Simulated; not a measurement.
# CH on Al(111), ontop start, 2x2 cell: work function, bands and core levels

Aim: how the adsorbate changes the work function, the valence spectrum and the core levels in CH on Al(111), ontop start, 2x2 cell.

Method: DFT, PBE, plane-wave PAW, default files, scalar-relativistic.

### Step 1. The starting structure

The cell holds 4 atoms: 4 Al. Its edges and angles: a = 2.857 Å, b = 2.857 Å, c = 21.997 Å, α = 90.0°, β = 90.0°, γ = 60.0°. It derives from Al. Vacuum lies along c.

### Step 2. The clean face

The clean face is the reference for what the added atoms change.

input.yaml

```yaml
crystal:
  lattice:
    - [2.856711396, 0.0, 0.0]
    - [1.428355698, 2.4739846402, 0.0]
    - [0.0, 0.0, 21.9974852626]
  atoms:
    - { symbol: Al, position: [0.0, 0.0, 0.659051937] }
    - { symbol: Al, position: [0.666666667, 0.666666667, 0.553017312] }
    - { symbol: Al, position: [0.333333333, 0.333333333, 0.446982688] }
    - { symbol: Al, position: [0.0, 0.0, 0.340948063] }
kpoints:
  mp_grid: { grid: [18, 18, 1] }
scf:
  occupations: { method: fermi_dirac, width: 0.05 }
  n_extra_bands: 12
hamiltonian:
  xc: pbe
  pseudopotentials: { kind: paw }
output:
  forces: true
  write_potential: true
  volumetric_format: []
  dos:
    projected: true
    de: 0.05
    e_range: [-30, 12]
    method: { smearing: { sigma: 0.1, scheme: gaussian } }
efield:
  axis: 3
  dipole_correction: true
relax:
  f_tol: 0.03
  max_steps: 50
  constraints: [{ sites: [2, 3] }]
```

On the command line:

```console
$ dft run input.yaml --threads 4 --pin off --max-ram 12288MiB --backend cpu --events-out ev --progress --plain --runs-dir out
```

Numbers of over 12 decimals in the logs are rounded to 6 here.

What it wrote:

```text
scf.n_extra_bands = 12 over 6 filled bands (N_el = 12.0): the run solves 18 bands
Engine: dft, aarch64-unknown-linux-gnu
Pseudopotentials: kind: paw
Pseudopotential: Al, paw, valence charge 3, recommended cutoff 420 eV (normal), Al.paw
Functional definition: PBE
  parameter kappa = 0.804
  parameter beta = 0.066725
  exchange = pbe_x(kappa = kappa, mu = beta*pi^2/3)
  correlation = pbe_c(beta = beta)
Crystal: 4 atoms, lattice volume = 155.466 Å³
Basis set: ecut = 420 eV, 3061 PW (Γ), exchange–correlation on 40×40×300 points (8 copies of the dense FFT grid, shifted against one another)
Bands: 18, of which v1, the nominal top of the filled ones, is band 6 counted from 1 (5 counted from 0)
Symmetry: 6 space group operations
k-points: 37 of 324 (time reversal used)
Non-local potential: Al, projectors of the file, l = 0: 2, l = 1: 2, l = 2: 1
PAW form: soft (Blöchl's): semilocal exchange-correlation on the pseudo side does not see the compensation charge
PAW one-centre angular grid: Al, 110 points (default); XC on 64 Gauss nodes
Initial density: superposition of atomic densities (neutral atoms: chi_scale 0, normalization atom), corrected by the library's trained network
Initial wavefunctions: pseudopotential atomic-orbital guess
Functional: x = pbe(κ = 0.804, μ = 0.219515), c = pbe(β = 0.066725)
SCF iter   1: F=—  HF=-2149.258713 eV  |F-HF|=—  |Δ(HF+E_count)|=         —  Δρ=1.41e-3  dr2=3.94e-2  ethr=1.77e-3  p=0.000 e·Å  D=4.05e-14 V/Å  ΔV_dip=-0.00 eV  dr2_dipole=4.36e-8  V_vac-E_F(+/−)=3.98/3.98 eV  ⟨swp⟩=8.9  Hψ=5531  notcnv=0  defer=60
efield: sawtooth ramp at fractional position 0.9500 (placed from the atoms, in the widest stretch of the axis that holds none; the zero of the levels goes with the place), width 0.1000; the density the first Hamiltonian is built on has a dipole p = 0.000 e·Å; the dipole correction subtracts the counter field D = 4.05e-14 V/Å, which shifts the + side's vacuum level by -0.00 eV against the − side's; the planar-averaged density in the ramp window peaks in size at 1.0e-4 e/Å³
preconditioner: auto → LDOS  [metal: Δε(μ)=0.020 eV  Ē_g=9.222 eV  σ=0.050 eV  W_gap=0.10  n_scr=12 (ndim 8)  ℏωp=10.3 eV  f_vac=0.460  D(μ)=2.35/eV (n_scr^D=10)  β→1.0]
SCF iter   2: F=—  HF=-2149.256720 eV  |F-HF|=—  |Δ(HF+E_count)|=   1.99e-3  Δρ=5.84e-4  dr2=1.65e-3  ethr=3.28e-4  p=0.000 e·Å  D=3.69e-7 V/Å  ΔV_dip=-0.00 eV  dr2_dipole=3.10e-8  V_vac-E_F(+/−)=4.06/4.06 eV  ⟨swp⟩=2.3  Hψ=1138  notcnv=0  defer=152
SCF iter   3: F=—  HF=-2149.256719 eV  |F-HF|=—  |Δ(HF+E_count)|=   7.57e-7  Δρ=2.84e-4  dr2=7.99e-4  ethr=1.38e-5  p=-0.000 e·Å  D=-4.84e-7 V/Å  ΔV_dip=0.00 eV  dr2_dipole=4.69e-10  V_vac-E_F(+/−)=4.05/4.05 eV  ⟨swp⟩=2.7  Hψ=806  notcnv=0  defer=154
iter 4 did not close the SCF: its close was put off for the readings that it lacked (scf_convergence_deferred on its scf_iter line)
SCF iter   4: F=-2149.256638 eV  HF=-2149.256644 eV  |F-HF|=6.17e-6  |Δ(HF+E_count)|=   7.53e-5  Δρ=4.38e-5  dr2=1.20e-5  ethr=6.66e-6  p=0.000 e·Å  D=4.98e-8 V/Å  ΔV_dip=-0.00 eV  dr2_dipole=3.73e-11  V_vac-E_F(+/−)=4.05/4.05 eV  ⟨swp⟩=2.0  Hψ=650  notcnv=0  defer=154
iter 5 did not close the SCF: its close was put off for the readings that it lacked (scf_convergence_deferred on its scf_iter line)
SCF iter   5: F=-2149.256645 eV  HF=-2149.256645 eV  |F-HF|=1.73e-7  |Δ(HF+E_count)|=   9.81e-7  Δρ=9.72e-6  dr2=3.26e-7  ethr=1.00e-7  p=0.000 e·Å  D=7.53e-8 V/Å  ΔV_dip=-0.00 eV  dr2_dipole=1.45e-11  V_vac-E_F(+/−)=4.05/4.05 eV  ⟨swp⟩=2.3  Hψ=844  notcnv=0  defer=154
SCF iter   6: F=-2149.256645 eV  HF=-2149.256645 eV  |F-HF|=1.17e-8  |Δ(HF+E_count)|=   2.89e-7  Δρ=2.22e-6  dr2=4.27e-8  ethr=2.71e-9  p=0.000 e·Å  D=3.55e-8 V/Å  ΔV_dip=-0.00 eV  dr2_dipole=1.26e-13  V_vac-E_F(+/−)=4.05/4.05 eV  ⟨swp⟩=13.1  Hψ=4826  notcnv=0
SCF 1 converged in 6 iterations: F = -2149.256645 eV  dr2 = 4.27e-8
  greatest PAW one-centre occupation: 0.464 electrons in one spin orbital (limit 2), on the Al atom at site 3 (counted from 0), in its partial waves of l = 0
relax step   1: F+E_penalty+E_count = -2149.25664547 eV  Δ(F+E_penalty+E_count) = +0.000e0 eV  max|allowed force component| = 1.258e-1 eV/Å  Δτ_max = 0.0000 Å  (6 SCF iters, dr2 threshold 2.25e-5 eV, accepted)
Initial density: handed on by an earlier stage of this run
Initial wavefunctions: those handed on with the density
iter 1 solved again at ethr=1.70e-4 eV; its pass at ethr=3.10e-3 eV (dr2=2.04e-2 eV) is discarded
SCF iter   1: F=—  HF=-2149.260152 eV  |F-HF|=—  |Δ(HF+E_count)|=         —  Δρ=9.79e-4  dr2=2.04e-2  ethr=1.70e-4  p=0.000 e·Å  D=3.51e-8 V/Å  ΔV_dip=-0.00 eV  dr2_dipole=3.78e-3  V_vac-E_F(+/−)=4.04/4.04 eV  ⟨swp⟩=1.9  Hψ=2783  notcnv=0  defer=170
efield: sawtooth ramp at fractional position 0.9500 (handed on by an earlier solve), width 0.1000; the density the first Hamiltonian is built on has a dipole p = 0.000 e·Å; the dipole correction subtracts the counter field D = 3.51e-8 V/Å, which shifts the + side's vacuum level by -0.00 eV against the − side's; the planar-averaged density in the ramp window peaks in size at 3.2e-6 e/Å³
preconditioner: auto → LDOS  [metal: Δε(μ)=0.019 eV  Ē_g=9.219 eV  σ=0.050 eV  W_gap=0.10  n_scr=12 (ndim 8)  ℏωp=10.3 eV  f_vac=0.459  D(μ)=2.31/eV (n_scr^D=10)  β→1.0]
SCF iter   2: F=—  HF=-2149.258723 eV  |F-HF|=—  |Δ(HF+E_count)|=   1.43e-3  Δρ=5.60e-4  dr2=2.00e-3  ethr=1.70e-4  p=-0.000 e·Å  D=-6.16e-5 V/Å  ΔV_dip=0.00 eV  dr2_dipole=4.09e-4  V_vac-E_F(+/−)=4.03/4.03 eV  ⟨swp⟩=2.0  Hψ=657  notcnv=0  defer=170
SCF iter   3: F=—  HF=-2149.258476 eV  |F-HF|=—  |Δ(HF+E_count)|=   2.47e-4  Δρ=2.33e-4  dr2=6.11e-4  ethr=1.67e-5  p=0.000 e·Å  D=1.44e-4 V/Å  ΔV_dip=-0.00 eV  dr2_dipole=5.71e-5  V_vac-E_F(+/−)=4.03/4.03 eV  ⟨swp⟩=2.2  Hψ=835  notcnv=0  defer=170
SCF iter   4: F=—  HF=-2149.258431 eV  |F-HF|=—  |Δ(HF+E_count)|=   4.51e-5  Δρ=2.18e-5  dr2=2.16e-6  ethr=5.09e-6  p=0.000 e·Å  D=1.96e-4 V/Å  ΔV_dip=-0.00 eV  dr2_dipole=7.73e-7  V_vac-E_F(+/−)=4.02/4.03 eV  ⟨swp⟩=1.7  Hψ=652  notcnv=0  defer=170
SCF iter   5: F=-2149.258434 eV  HF=-2149.258434 eV  |F-HF|=2.43e-7  |Δ(HF+E_count)|=   3.20e-6  Δρ=8.48e-6  dr2=4.65e-7  ethr=8.25e-9  p=0.000 e·Å  D=2.20e-4 V/Å  ΔV_dip=-0.00 eV  dr2_dipole=3.28e-9  V_vac-E_F(+/−)=4.02/4.03 eV  ⟨swp⟩=16.1  Hψ=4941  notcnv=0
SCF 2 converged in 5 iterations: F = -2149.258434 eV  dr2 = 4.65e-7
  greatest PAW one-centre occupation: 0.464 electrons in one spin orbital (limit 2), on the Al atom at site 0 (counted from 0), in its partial waves of l = 0
relax step   2: F+E_penalty+E_count = -2149.25843415 eV  Δ(F+E_penalty+E_count) = -1.789e-3 eV  max|allowed force component| = 3.864e-2 eV/Å  Δτ_max = 0.0430 Å  (5 SCF iters, dr2 threshold 9.90e-7 eV, accepted)
SCF iter   1: F=—  HF=-2149.258632 eV  |F-HF|=—  |Δ(HF+E_count)|=         —  Δρ=1.96e-4  dr2=6.71e-4  ethr=3.98e-5  p=0.000 e·Å  D=2.20e-4 V/Å  ΔV_dip=-0.00 eV  dr2_dipole=1.14e-4  V_vac-E_F(+/−)=4.03/4.03 eV  ⟨swp⟩=2.6  Hψ=1719  notcnv=0  defer=166
efield: sawtooth ramp at fractional position 0.9500 (handed on by an earlier solve), width 0.1000; the density the first Hamiltonian is built on has a dipole p = 0.000 e·Å; the dipole correction subtracts the counter field D = 2.20e-4 V/Å, which shifts the + side's vacuum level by -0.00 eV against the − side's; the planar-averaged density in the ramp window peaks in size at 3.0e-6 e/Å³
preconditioner: auto → LDOS  [metal: Δε(μ)=0.036 eV  Ē_g=9.212 eV  σ=0.050 eV  W_gap=0.17  n_scr=12 (ndim 8)  ℏωp=10.3 eV  f_vac=0.460  D(μ)=2.30/eV (n_scr^D=10)  β→1.0]
SCF iter   2: F=—  HF=-2149.258555 eV  |F-HF|=—  |Δ(HF+E_count)|=   7.63e-5  Δρ=1.40e-4  dr2=1.00e-4  ethr=5.59e-6  p=0.000 e·Å  D=2.48e-4 V/Å  ΔV_dip=-0.01 eV  dr2_dipole=1.07e-5  V_vac-E_F(+/−)=4.02/4.03 eV  ⟨swp⟩=1.4  Hψ=1001  notcnv=0  defer=166
SCF iter   3: F=—  HF=-2149.258548 eV  |F-HF|=—  |Δ(HF+E_count)|=   6.91e-6  Δρ=2.71e-5  dr2=1.23e-5  ethr=8.37e-7  p=0.000 e·Å  D=1.56e-4 V/Å  ΔV_dip=-0.00 eV  dr2_dipole=3.28e-6  V_vac-E_F(+/−)=4.02/4.03 eV  ⟨swp⟩=2.5  Hψ=777  notcnv=0  defer=166
SCF iter   4: F=—  HF=-2149.258574 eV  |F-HF|=—  |Δ(HF+E_count)|=   2.55e-5  Δρ=8.01e-6  dr2=1.25e-6  ethr=1.03e-7  p=0.000 e·Å  D=1.22e-4 V/Å  ΔV_dip=-0.00 eV  dr2_dipole=2.57e-7  V_vac-E_F(+/−)=4.02/4.03 eV  ⟨swp⟩=1.5  Hψ=538  notcnv=0  defer=166
SCF iter   5: F=-2149.258574 eV  HF=-2149.258574 eV  |F-HF|=5.14e-9  |Δ(HF+E_count)|=   2.66e-8  Δρ=1.91e-6  dr2=2.39e-8  ethr=8.33e-10  p=0.000 e·Å  D=1.18e-4 V/Å  ΔV_dip=-0.00 eV  dr2_dipole=6.99e-9  V_vac-E_F(+/−)=4.02/4.03 eV  ⟨swp⟩=11.8  Hψ=4067  notcnv=0
SCF 3 converged in 5 iterations: F = -2149.258574 eV  dr2 = 2.39e-8
relax step   3: F+E_penalty+E_count = -2149.25857386 eV  Δ(F+E_penalty+E_count) = -1.397e-4 eV  max|allowed force component| = 3.446e-3 eV/Å  Δτ_max = 0.0055 Å  (5 SCF iters, accepted)
NSCF: frozen V_eff on 37 k-points
the band table was solved once a step of the walk had ended and its energy, with any forces and stress, was formed, with the checks that follow a solve (5969 applications of the Hamiltonian). They found nothing against the state; the energy, forces and stress were not computed again (output.eigenvalues in the input reference)
WARN: The input density's exchange-correlation potential varies sharply where the density is thin. Do not read a vacuum level from v_tot or v_xc, or from such a field of the output density. On a cell that repeats whose density bears no net charge and no dipole along the vacuum's axis use v_es (v_loc + v_h of the components); under efield.dipole_correction with no amplitude use v_es + v_field, which holds any external [...]
SCF converged after 5 iterations
Free energy (F): -2149.258574 eV
Harris-Foulkes:  -2149.258574 eV  (|F-HF|=5.14e-9)
Internal energy: -2149.240118 eV  (E = F + TS)
E sigma→0 (E₀):  -2149.249346 eV
Entropy (-TS):   -0.018456 eV (-4.614 meV/atom)
Fermi energy:    1.109540 eV
Dipole field:    D = -0.000010 V/Å  (p = -0.000008 e·Å, saw-weighted, corrected)
Work function:   Φ+ = 4.0248 eV   Φ− = 4.0246 eV
Levels:          The Fermi level and band energies are counted from a zero that moves with the ramp; work functions are not
--- Per-component energies (eV) ---
  E_band       = -36.810086
  E_kinetic    = 87.737833
  E_local      = -2239.659427  (includes V_loc(G=0)·N_el)
  E_nonlocal   = 41.740702
  E_hartree    = 1100.516777
  E_xc         = -156.907734
  E_vxc        = -113.085475  (∫ρ·V_xc dr)
  E_paw        = -1869.248704  (= ΣΔE_a)
  E_vpaw       = -14.574711  (= ΣTr[D̂ρ^β])
  E_aug_tail   = -0.000009  (compensation charges beyond the density's cutoff)
  E_efield     = 0.000000  (sawtooth field / dipole correction)
  E_vefield    = -0.000002  (∫n·V_field dr)
  E_ewald      = 886.580443
  E_smearing   = -0.018456  (= −TS)
  E_closure    = 0.000000  (closes the sum)
  Σ components = -2149.258574   (vs F -2149.258574, Δ=0.00e0)
--- Forces (eV/Å), atoms counted from 1 ---
  atom   1  Al    -0.00000000    -0.00000000     0.00344611
  atom   2  Al    -0.00000000    -0.00000000    -0.00254952
  atom   3  Al     0.00000000     0.00000000     0.02729545
  atom   4  Al     0.00000000     0.00000000    -0.02816866
  max |Σ_I F_I| component: 2.34e-5 eV/Å
--- Band table (eV; the first three rows and the last of 37) ---
  k-point 0: bands = [... 2 lower, -7.0033, -4.7404, -2.2777, 0.6417, 3.2028, 4.6949, 5.0658, 6.6550, ... 8 higher]
  k-point 1: bands = [... 2 lower, -6.9298, -4.6670, -2.2078, 0.7114, 3.2724, 4.7676, 5.1396, 6.7259, ... 8 higher]
  k-point 2: bands = [... 2 lower, -6.7096, -4.4473, -1.9983, 0.9193, 3.4787, 4.9838, 5.3596, 6.9304, ... 8 higher]
  k-point 36: bands = [... 2 lower, -1.8675, -0.9567, -0.9490, -0.8224, 0.4838, 0.4847, 1.5028, 3.0262, ... 8 higher]
--- Relaxed structure (3 steps of the walk, 3 accepted, 0 SCFs on fresh bases) ---
  F+E_penalty+E_count = -2149.25857386 eV   max|allowed force component| = 3.446e-3 eV/Å
  atoms:
    - { symbol: Al, position: [-1.1031560427384706e-18, 0, 0.657762] }
    - { symbol: Al, position: [0.666667, 0.666667, 0.551293] }
    - { symbol: Al, position: [0.333333, 0.333333, 0.446983] }
    - { symbol: Al, position: [0.0, 0.0, 0.340948] }
```

Run time: 6.2 s. Hardware: 4 threads of Arm Neoverse V2, shared host; peak memory 0.42 GiB; 24 s of CPU time.

Step by step:

| step | energy less that of the first step (eV) | largest force component (eV/Å) |
| --- | --- | --- |
| 1 | 0.0000 | 0.1258 |
| 2 | -0.0018 | 0.0386 |
| 3 | -0.0019 | 0.0034 |

The run keeps the 6 symmetry operations that it works with, so distortions that break them were not tested.

The atoms that moved most (Å):

| atom | dx | dy | dz | length |
| --- | --- | --- | --- | --- |
| Al2 | 0.000 | 0.000 | -0.038 | 0.038 |
| Al1 | 0.000 | 0.000 | -0.028 | 0.028 |

Final coordinates:

```xyz
4
Lattice="2.8567 0.0000 0.0000 1.4284 2.4740 0.0000 0.0000 0.0000 21.9975" Properties=species:S:1:pos:R:3
Al    0.0000    0.0000   14.4691
Al    2.8567    1.6493   12.1271
Al    1.4284    0.8247    9.8325
Al    0.0000    0.0000    7.5000
```

Numbers from this step:

| Quantity | Value |
| --- | --- |
| free energy | -2149.2586 eV |
| energy at zero smearing | -2149.2493 eV |
| smearing term TS | 0.01846 eV |
| Fermi energy | 1.110 eV |
| symmetry operations | 6 |
| zero of energy | Fermi level |
| share of occupied states in no projected shell | 0.0161 of the occupied states in the window |
| DOS at the Fermi level | 2.296 states/eV/cell |
| work function, upper face | 4.024 eV |
| work function, lower face | 4.026 eV |

From the Fermi level. Planar mean, electrostatic potential against z:

z (Å), planar mean, electrostatic potential (eV) and a bar from the least value:
```
      0.0       4.02 ##############################
      0.5       4.03 ##############################
      1.0       4.03 ##############################
      1.5       4.03 ##############################
      2.0       4.03 ##############################
      2.5       4.03 ##############################
      3.0       4.03 ##############################
      3.5       4.02 ##############################
      4.0       4.02 ##############################
      4.5       3.99 ##############################
      5.0       3.92 ##############################
      5.5       3.66 #############################
      6.0       2.77 ###########################
      6.5      -0.17 ###################
      7.0      -5.99 ####
      7.5      -7.28 
      8.0      -6.06 ###
      8.5      -1.03 #################
      9.0      -2.52 #############
      9.5      -6.97 #
     10.0      -7.33 
     10.5      -4.50 ########
     11.0      -0.70 ##################
     11.5      -4.94 ######
     12.0      -7.37 
     12.5      -6.81 #
     13.0      -2.08 ##############
     13.5      -1.21 ################
     14.0      -6.27 ###
     14.5      -7.28 
     15.0      -5.74 ####
     15.5       0.13 ####################
     16.0       2.86 ###########################
     16.5       3.68 #############################
     17.0       3.92 ##############################
     17.5       3.99 ##############################
     18.0       4.01 ##############################
     18.5       4.02 ##############################
     19.0       4.02 ##############################
     19.5       4.02 ##############################
     20.0       4.02 ##############################
     20.5       4.02 ##############################
     21.0       4.02 ##############################
     21.5       4.02 ##############################
```

Recipe: projected DOS times atomic cross section and asymmetry factor (linear light, 54.7° from the polarisation), occupied states only, Fermi edge at 300 K, a Lorentzian width of 0.1 eV growing by 0.03 eV per eV of binding energy, and a resolution of 0.15 eV. Each atom is damped by exp[−depth/(λ cos θ)], θ = 0° from the normal, λ from the universal curve. Curves are cut 10 eV under the photon energy, above any shell that the free atom's threshold puts out of reach, or at the lower edge of the window: 11.2 eV at 21.2 eV, 12.6 eV at 40.8 eV, 12.6 eV at 1486.7 eV, 12.6 eV at 2984.3 eV and 12.6 eV at 8047.8 eV. Matrix elements of the solid and inelastic losses aren't modelled, nor non-dipole terms, which matter above 3 keV.

How the area divides among the shells (%):

| shell | 21.2 eV | 40.8 eV | 1486.7 eV | 2984.3 eV | 8047.8 eV |
| --- | --- | --- | --- | --- | --- |
| Al 3s | 52.1 | 42.4 | 81.2 | 89.2 | 95.4 |
| Al 3p | 47.9 | 57.6 | 18.8 | 10.8 | 4.6 |

Cross sections used, in Mb an electron:

| shell | 21.2 eV | 40.8 eV | 1486.7 eV | 2984.3 eV | 8047.8 eV |
| --- | --- | --- | --- | --- | --- |
| Al 3s | 0.15 | 0.15 | 3.5e-4 | 6.3e-5 | 4.3e-6 |
| Al 3p | 0.070 | 0.10 | 4.0e-5 | 3.8e-6 | 1.0e-7 |

At the Fermi level the DOS is 2.30 states/eV a cell, and on the broadened curves Al 3p holds 60 % of the total there.

(Continued in part 2 of 5.)

[Logs are printed without paths, hosts, clocks, repeated set-up lines and the standing remarks that a program may print on its own settings, such as how far it seeks lower states.]

[Hosts, paths, dates, database ids (printed as entryN), source tags and the programs' standing remarks are cut or masked in the printed files.]

[Maps of the electrostatic potential energy from the program leave out the sawtooth potential of an applied field or a dipole correction, so their vacuum need not be flat; work functions include it.]
